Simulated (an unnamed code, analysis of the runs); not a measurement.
# From contact to tunnelling in a linear P chain, part 2 of 3

Aim: how does the conductance of a linear P chain fall as one bond is opened?

unnamed code; DFT RPBE, plane waves, PAW; relaxation of a chain's period (the session's first sound run).

So far, transmission at the energy nearest the Fermi level, one spin: step 4 (transmission between the leads, stretch of the bond -0.2 Å) 2.89; step 5 (stretch of the bond 0.3 Å) 2.71; step 7 (stretch of the bond 0.7 Å) 1.63.

## Step 8: The open system, stretch of the bond 1.2 Å

The bond is now opened by 1.2 Å, the other bonds kept.

The cell differs from the one that the last finished run ended in (c 32.322 → 32.822 Å).

The input, input.yaml:

```yaml
crystal:
  lattice:
    - [7.5, 0.0, 0.0]
    - [0.0, 7.5, 0.0]
    - [0.0, 0.0, 32.8224904968]
  atoms:
    - { symbol: P, position: [0.5, 0.5, 0.0] }
    - { symbol: P, position: [0.5, 0.5, 0.064229314] }
    - { symbol: P, position: [0.5, 0.5, 0.128458627] }
    - { symbol: P, position: [0.5, 0.5, 0.192687941] }
    - { symbol: P, position: [0.5, 0.5, 0.256917254] }
    - { symbol: P, position: [0.5, 0.5, 0.321146568] }
    - { symbol: P, position: [0.5, 0.5, 0.385375881] }
    - { symbol: P, position: [0.5, 0.5, 0.486165492] }
    - { symbol: P, position: [0.5, 0.5, 0.550394805] }
    - { symbol: P, position: [0.5, 0.5, 0.614624119] }
    - { symbol: P, position: [0.5, 0.5, 0.678853432] }
    - { symbol: P, position: [0.5, 0.5, 0.743082746] }
    - { symbol: P, position: [0.5, 0.5, 0.807312059] }
    - { symbol: P, position: [0.5, 0.5, 0.871541373] }
    - { symbol: P, position: [0.5, 0.5, 0.935770686] }
kpoints:
  mp_grid: { grid: [1, 1, 4] }
scf:
  occupations: { method: fermi_dirac, width: 0.05 }
hamiltonian:
  xc: rpbe
output:
  transmission:
    e_range: [-2, 2]
    de: 0.035
    kmesh: [1, 1]
    reduced_basis: true
    leads: [[14, 0]]
  dos: { projected: true, e_range: [-4, 3] }
  write_potential: true
  write_density: true
  volumetric_format: npy
```

On the command line:

```console
dft run input.yaml --threads 4 --pin off --max-ram 8192MiB --backend cpu --events-out ev --progress --plain --runs-dir out
```

It took 21 s on 4 threads of Intel Xeon Platinum 8488C (Sapphire Rapids), shared host; peak memory 2.3 GiB.

The conductance is 0.551 G₀, with 3 channels a spin open in the lead. The conductance is 0.34 times that of the last run that gave one. The lead's Hamiltonian steps by 52.3 meV, which the program calls too much for a lead. The largest term of the program's error estimate is 6 %.

## Step 9: Transmission between the leads, stretch of the bond 1.8 Å

The bond is now opened by 1.8 Å, the other bonds kept.

The cell differs from the one that the last finished run ended in (c 32.822 → 33.422 Å).

The input, input.yaml:

```yaml
crystal:
  lattice:
    - [7.5, 0.0, 0.0]
    - [0.0, 7.5, 0.0]
    - [0.0, 0.0, 33.4224904968]
  atoms:
    - { symbol: P, position: [0.5, 0.5, 0.0] }
    - { symbol: P, position: [0.5, 0.5, 0.06307627] }
    - { symbol: P, position: [0.5, 0.5, 0.12615254] }
    - { symbol: P, position: [0.5, 0.5, 0.18922881] }
    - { symbol: P, position: [0.5, 0.5, 0.25230508] }
    - { symbol: P, position: [0.5, 0.5, 0.31538135] }
    - { symbol: P, position: [0.5, 0.5, 0.37845762] }
    - { symbol: P, position: [0.5, 0.5, 0.49538984] }
    - { symbol: P, position: [0.5, 0.5, 0.55846611] }
    - { symbol: P, position: [0.5, 0.5, 0.62154238] }
    - { symbol: P, position: [0.5, 0.5, 0.68461865] }
    - { symbol: P, position: [0.5, 0.5, 0.74769492] }
    - { symbol: P, position: [0.5, 0.5, 0.81077119] }
    - { symbol: P, position: [0.5, 0.5, 0.87384746] }
    - { symbol: P, position: [0.5, 0.5, 0.93692373] }
kpoints:
  mp_grid: { grid: [1, 1, 4] }
scf:
  occupations: { method: fermi_dirac, width: 0.05 }
hamiltonian:
  xc: rpbe
output:
  transmission:
    e_range: [-2, 2]
    de: 0.035
    kmesh: [1, 1]
    reduced_basis: true
    leads: [[14, 0]]
  dos: { projected: true, e_range: [-4, 3] }
  write_potential: true
  write_density: true
  volumetric_format: npy
  elf: true
```

It took 22 s on 4 threads; peak memory 2.3 GiB; 79 s of CPU time.

The conductance is 0.121 G₀, with 3 channels a spin open in the lead. The conductance is 0.22 times that of the last run that gave one. The lead's Hamiltonian steps by 47.5 meV, which the program calls too much for a lead. The largest term of the program's error estimate is 7 %.

## Step 10: Conductance and thermopower from T(E)

This step: Landauer integrals over the computed T(E), interpolated linearly between its energies (analysis of the runs above).

This step gave:

```
conductance at 300 K, interpolated from T(E) : 0.1210 G₀
thermopower at 300 K                         : -4.677 μV/K
Lorenz number over L0                        : 0.9942
```

T(E) held rigid; rough near sharp steps of T(E). Conductance at 300 K against shift of the leads' level:

```csv
shift of the leads' level (eV),conductance at 300 K (G₀)
-1.65,0.0454
-1.55,0.0469
-1.45,0.0485
-1.40,0.0495
-1.30,0.0516
-1.20,0.0543
-1.10,0.0573
-1.05,0.0590
-0.95,0.0626
-0.85,0.0664
-0.75,0.0704
-0.65,0.0748
-0.60,0.0772
-0.50,0.0824
-0.40,0.0886
-0.30,0.0958
-0.20,0.104
-0.15,0.108
-0.05,0.117
0.05,0.125
0.15,0.130
0.20,0.132
0.30,0.134
0.40,0.134
0.50,0.133
0.60,0.133
0.65,0.132
0.75,0.132
0.85,0.133
0.95,0.135
1.05,0.138
1.10,0.140
1.20,0.145
1.30,0.149
1.40,0.155
1.45,0.157
1.55,0.162
1.65,0.167
```

T(E) held rigid; rough near sharp steps of T(E). Thermopower at 300 K against shift of the leads' level:

shift of the leads' level (eV), thermopower at 300 K (μV/K) and a bar from the least value:
```
    -1.65      -2.49 ################
    -1.55      -2.40 ################
    -1.45      -2.69 ###############
    -1.40      -2.91 ##############
    -1.30      -3.39 ############
    -1.20      -3.83 ##########
    -1.10      -4.15 ########
    -1.05      -4.24 ########
    -0.95      -4.33 ########
    -0.85      -4.33 ########
    -0.75      -4.36 #######
    -0.65      -4.52 #######
    -0.60      -4.66 ######
    -0.50      -5.05 ####
    -0.40      -5.51 ##
    -0.30      -5.90 
    -0.20      -6.00 
    -0.15      -5.88 #
    -0.05      -5.22 ####
     0.05      -4.02 #########
     0.15      -2.53 ################
     0.20      -1.78 ###################
     0.30      -0.50 #########################
     0.40       0.29 #############################
     0.50       0.56 ##############################
     0.60       0.41 #############################
     0.65       0.22 ############################
     0.75      -0.28 ##########################
     0.85      -0.84 ########################
     0.95      -1.39 #####################
     1.05      -1.86 ###################
     1.10      -2.06 ##################
     1.20      -2.35 #################
     1.30      -2.48 ################
     1.40      -2.45 ################
     1.45      -2.37 #################
     1.55      -2.13 ##################
     1.65      -1.83 ###################
```

The two levels move by half the bias each and T(E) is held rigid. Table of current from the zero-bias T(E) by bias:

```csv
bias (V),current from the zero-bias T(E) (μA)
0.000,0
0.100,0.937
0.200,1.87
0.300,2.80
0.400,3.72
0.500,4.63
0.600,5.53
0.700,6.41
0.800,7.28
0.900,8.14
1.000,8.98
1.100,9.81
1.200,10.6
1.300,11.4
1.400,12.2
1.500,13.0
1.600,13.8
1.700,14.6
1.800,15.4
1.900,16.1
2.000,16.9
```

The thermopower is -4.68 μV/K. The Lorenz ratio is 0.99, where the Wiedemann-Franz law gives 1. Moving the level by up to 0.1 eV either way gives -5.6 to -3.3 μV/K.

## Step 11: Transmission, stretch of the bond 2.5 Å

This step: DFT RPBE, plane waves, PAW; transmission of a junction in a chain (unnamed code).

The bond is now opened by 2.5 Å, the other bonds kept.

The cell differs from the one that the last finished run ended in (c 33.422 → 34.122 Å).

The input, input.yaml:

```yaml
crystal:
  lattice:
    - [7.5, 0.0, 0.0]
    - [0.0, 7.5, 0.0]
    - [0.0, 0.0, 34.1224904968]
  atoms:
    - { symbol: P, position: [0.5, 0.5, 0.0] }
    - { symbol: P, position: [0.5, 0.5, 0.061782303] }
    - { symbol: P, position: [0.5, 0.5, 0.123564605] }
    - { symbol: P, position: [0.5, 0.5, 0.185346908] }
    - { symbol: P, position: [0.5, 0.5, 0.24712921] }
    - { symbol: P, position: [0.5, 0.5, 0.308911513] }
    - { symbol: P, position: [0.5, 0.5, 0.370693816] }
    - { symbol: P, position: [0.5, 0.5, 0.505741579] }
    - { symbol: P, position: [0.5, 0.5, 0.567523882] }
    - { symbol: P, position: [0.5, 0.5, 0.629306184] }
    - { symbol: P, position: [0.5, 0.5, 0.691088487] }
    - { symbol: P, position: [0.5, 0.5, 0.75287079] }
    - { symbol: P, position: [0.5, 0.5, 0.814653092] }
    - { symbol: P, position: [0.5, 0.5, 0.876435395] }
    - { symbol: P, position: [0.5, 0.5, 0.938217697] }
kpoints:
  mp_grid: { grid: [1, 1, 4] }
scf:
  occupations: { method: fermi_dirac, width: 0.05 }
hamiltonian:
  xc: rpbe
output:
  transmission:
    e_range: [-2, 2]
    de: 0.035
    kmesh: [1, 1]
    reduced_basis: true
    leads: [[14, 0]]
  dos: { projected: true, e_range: [-4, 3] }
  write_potential: true
  write_density: true
  volumetric_format: npy
```

Run time: 21 s. Hardware: 4 threads; peak memory 2.3 GiB.

The conductance is 0.0208 G₀, with 3 channels a spin open in the lead. The conductance is 0.17 times that of the last run that gave one. The lead's Hamiltonian steps by 45.1 meV, which the program calls too much for a lead. The largest term of the program's error estimate is 9 %.

## Step 12: Transmission, stretch of the bond 3.3 Å

The bond is now opened by 3.3 Å, the other bonds kept.

The cell differs from the one that the last finished run ended in (c 34.122 → 34.922 Å).

input.yaml, the sections that differ from step 11:

```yaml
crystal:
  lattice:
    - [7.5, 0.0, 0.0]
    - [0.0, 7.5, 0.0]
    - [0.0, 0.0, 34.9224904968]
  atoms:
    - { symbol: P, position: [0.5, 0.5, 0.0] }
    - { symbol: P, position: [0.5, 0.5, 0.060367001] }
    - { symbol: P, position: [0.5, 0.5, 0.120734003] }
    - { symbol: P, position: [0.5, 0.5, 0.181101004] }
    - { symbol: P, position: [0.5, 0.5, 0.241468006] }
    - { symbol: P, position: [0.5, 0.5, 0.301835007] }
    - { symbol: P, position: [0.5, 0.5, 0.362202008] }
    - { symbol: P, position: [0.5, 0.5, 0.517063989] }
    - { symbol: P, position: [0.5, 0.5, 0.57743099] }
    - { symbol: P, position: [0.5, 0.5, 0.637797992] }
    - { symbol: P, position: [0.5, 0.5, 0.698164993] }
    - { symbol: P, position: [0.5, 0.5, 0.758531994] }
    - { symbol: P, position: [0.5, 0.5, 0.818898996] }
    - { symbol: P, position: [0.5, 0.5, 0.879265997] }
    - { symbol: P, position: [0.5, 0.5, 0.939632999] }
# kpoints, scf, hamiltonian, output: as in step 11
```

It took 22 s on 4 threads; peak memory 2.4 GiB.

The transmission, one spin by energy, zero at the Fermi level:

energy (eV), transmission, one spin and a bar:
```
    -2.00     0.0006 
    -1.90     0.0006 
    -1.79     0.0007 
    -1.69     0.0008 
    -1.58     0.0008 #
    -1.48     0.0009 #
    -1.37     0.0009 #
    -1.23     0.0010 #
    -1.12     0.0011 #
    -1.02     0.0012 ##
    -0.92     0.0013 ##
    -0.81     0.0014 ##
    -0.70     0.0016 ###
    -0.60     0.0017 ###
    -0.49     0.0019 ####
    -0.39     0.0021 ####
    -0.28     0.0023 #####
    -0.18     0.0025 #####
    -0.07     0.0028 ######
    -0.01     0.0030 #######
     0.07     0.0032 #######
     0.17     0.0035 ########
     0.28     0.0037 ########
     0.38     0.0039 #########
     0.48     0.0041 ##########
     0.59     0.0043 ##########
     0.69     0.0046 ###########
     0.80     0.0049 ############
     0.91     0.0052 ############
     1.01     0.0055 #############
     1.11     0.0060 ###############
     1.22     0.0064 ################
     1.36     0.0071 ##################
     1.47     0.0077 ###################
     1.57     0.0084 #####################
     1.68     0.0091 #######################
     1.78     0.0098 #########################
     1.89     0.0107 ###########################
     1.99     0.0116 ##############################
```

The conductance is 0.00302 G₀, with 3 channels a spin open in the lead. The conductance is 0.15 times that of the last run that gave one. The lead's Hamiltonian steps by 44.6 meV, which the program calls too much for a lead. The largest term of the program's error estimate is 12 %.

## Step 13: Transmission between the leads, stretch of the bond 4.2 Å

The bond is now opened by 4.2 Å, the other bonds kept.

The cell differs from the one that the last finished run ended in (c 34.922 → 35.822 Å).

input.yaml, the sections that differ from step 12:

```yaml
crystal:
  lattice:
    - [7.5, 0.0, 0.0]
    - [0.0, 7.5, 0.0]
    - [0.0, 0.0, 35.8224904968]
  atoms:
    - { symbol: P, position: [0.5, 0.5, 0.0] }
    - { symbol: P, position: [0.5, 0.5, 0.058850348] }
    - { symbol: P, position: [0.5, 0.5, 0.117700696] }
    - { symbol: P, position: [0.5, 0.5, 0.176551044] }
    - { symbol: P, position: [0.5, 0.5, 0.235401392] }
    - { symbol: P, position: [0.5, 0.5, 0.29425174] }
    - { symbol: P, position: [0.5, 0.5, 0.353102088] }
    - { symbol: P, position: [0.5, 0.5, 0.529197216] }
    - { symbol: P, position: [0.5, 0.5, 0.588047564] }
    - { symbol: P, position: [0.5, 0.5, 0.646897912] }
    - { symbol: P, position: [0.5, 0.5, 0.70574826] }
    - { symbol: P, position: [0.5, 0.5, 0.764598608] }
    - { symbol: P, position: [0.5, 0.5, 0.823448956] }
    - { symbol: P, position: [0.5, 0.5, 0.882299304] }
    - { symbol: P, position: [0.5, 0.5, 0.941149652] }
# kpoints, scf, hamiltonian, output: as in step 12
```

Elapsed: 21 s, on 4 threads; peak memory 2.4 GiB.

The transmission, one spin by energy, zero at the Fermi level:

energy (eV), transmission, one spin and a bar:
```
    -2.00    0.00005 
    -1.90    0.00005 
    -1.79    0.00006 
    -1.69    0.00006 
    -1.58    0.00007 
    -1.48    0.00008 
    -1.37    0.00008 
    -1.23    0.00010 #
    -1.12    0.00011 #
    -1.02    0.00012 #
    -0.92    0.00013 #
    -0.81    0.00014 #
    -0.70    0.00016 #
    -0.60    0.00018 ##
    -0.49    0.00020 ##
    -0.39    0.00022 ##
    -0.28    0.00024 ###
    -0.18    0.00028 ###
    -0.07    0.00031 ####
    -0.01    0.00033 ####
     0.07    0.00036 ####
     0.17    0.00040 #####
     0.28    0.00043 #####
     0.38    0.00047 ######
     0.48    0.00051 ######
     0.59    0.00056 #######
     0.69    0.00061 ########
     0.80    0.00067 ########
     0.91    0.00073 #########
     1.01    0.00081 ##########
     1.11    0.00089 ###########
     1.22    0.00099 #############
     1.36    0.00114 ###############
     1.47    0.00127 #################
     1.57    0.00142 ###################
     1.68    0.00159 #####################
     1.78    0.00178 ########################
     1.89    0.00200 ###########################
     1.99    0.00225 ##############################
```

The conductance is 3.3e-4 G₀, with 3 channels a spin open in the lead. The conductance is 0.11 times that of the last run that gave one. The lead's Hamiltonian steps by 44.5 meV, which the program calls too much for a lead. The largest term of the program's error estimate is 15 %.

## Step 14: Comparing the runs

Times are for 4 threads of Intel Xeon Platinum 8488C (Sapphire Rapids), shared host. The runs compared:

```csv
no.,stretch of the bond (Å),conductance at 300 K (G₀),time,memory (GiB)
1,-0.2,2.893,17 s,2.2
2,0.3,2.714,17 s,2.2
3,0.7,1.634,19 s,2.2
4,1.2,0.5505,21 s,2.3
5,1.8,0.1210,22 s,2.3
6,2.5,0.02084,21 s,2.3
7,3.3,0.003022,22 s,2.4
8,4.2,3.35e-4,21 s,2.4
```

The runs together. The transmission by energy, zero at the Fermi level:

```csv
energy (eV),-0.2,0.3,1.2,1.8,3.3,4.2
-2.0000,2.52,1.94,0.201,0.0381,5.9e-4,4.8e-5
-1.7550,2.58,2.07,0.228,0.0437,7.2e-4,6.0e-5
-1.5100,2.66,2.12,0.239,0.0475,8.5e-4,7.4e-5
-1.2650,2.74,2.25,0.258,0.0525,0.00101,9.2e-5
-0.9850,2.80,2.40,0.299,0.0612,0.00125,1.2e-4
-0.7400,2.82,2.48,0.340,0.0708,0.00153,1.5e-4
-0.4950,2.85,2.57,0.389,0.0826,0.00189,2.0e-4
-0.2500,2.88,2.66,0.463,0.0997,0.00238,2.5e-4
-0.0050,2.89,2.71,0.550,0.121,0.00301,3.3e-4
0.1000,2.89,2.72,0.575,0.128,0.00329,3.7e-4
0.2400,2.88,2.71,0.586,0.134,0.00362,4.2e-4
0.4850,2.86,2.66,0.558,0.134,0.00412,5.1e-4
0.7650,2.84,2.60,0.523,0.132,0.00475,6.5e-4
1.0100,2.83,2.59,0.522,0.137,0.00553,8.1e-4
1.2550,2.84,2.61,0.545,0.147,0.00659,0.00102
1.5000,2.84,2.62,0.574,0.160,0.00794,0.00132
1.7450,2.83,2.61,0.587,0.170,0.00958,0.00171
```

## Step 15: Fit

This step: exponential fit of the tunnelling conductance (analysis of the runs above).

A straight line through the logarithm tests for exponential decay.

The conductance of the junction by stretch of one bond:

```csv
stretch of one bond (Å),conductance of the junction (G₀)
1.800,0.121
2.500,0.0208
3.300,0.00302
4.200,3.3e-4
```

Least-squares line through the logarithm of the conductance of the junction (ln values against stretch of one bond). The fit:

```csv
slope,intercept,r.m.s. residual,points
-2.449,2.279,0.0164,4
```

By hand, from the two widest gaps: β = ln(0.00302 / 3.3e-4) / 0.9 Å = 2.44 per Å. With G ∝ exp(−2κd), κ = 1.222 Å⁻¹, and a flat barrier of ħ²κ²/2m = 3.81 eV·Å² × κ² = 5.69 eV would give it.

[end of part 2 of 3]

[Logs are printed without paths, hosts, clocks, repeated set-up lines and the standing remarks that a program may print on its own settings, such as how far it seeks lower states.]

[Hosts, paths, dates, database ids (printed as entryN), source tags and the programs' standing remarks are cut or masked in the printed files.]
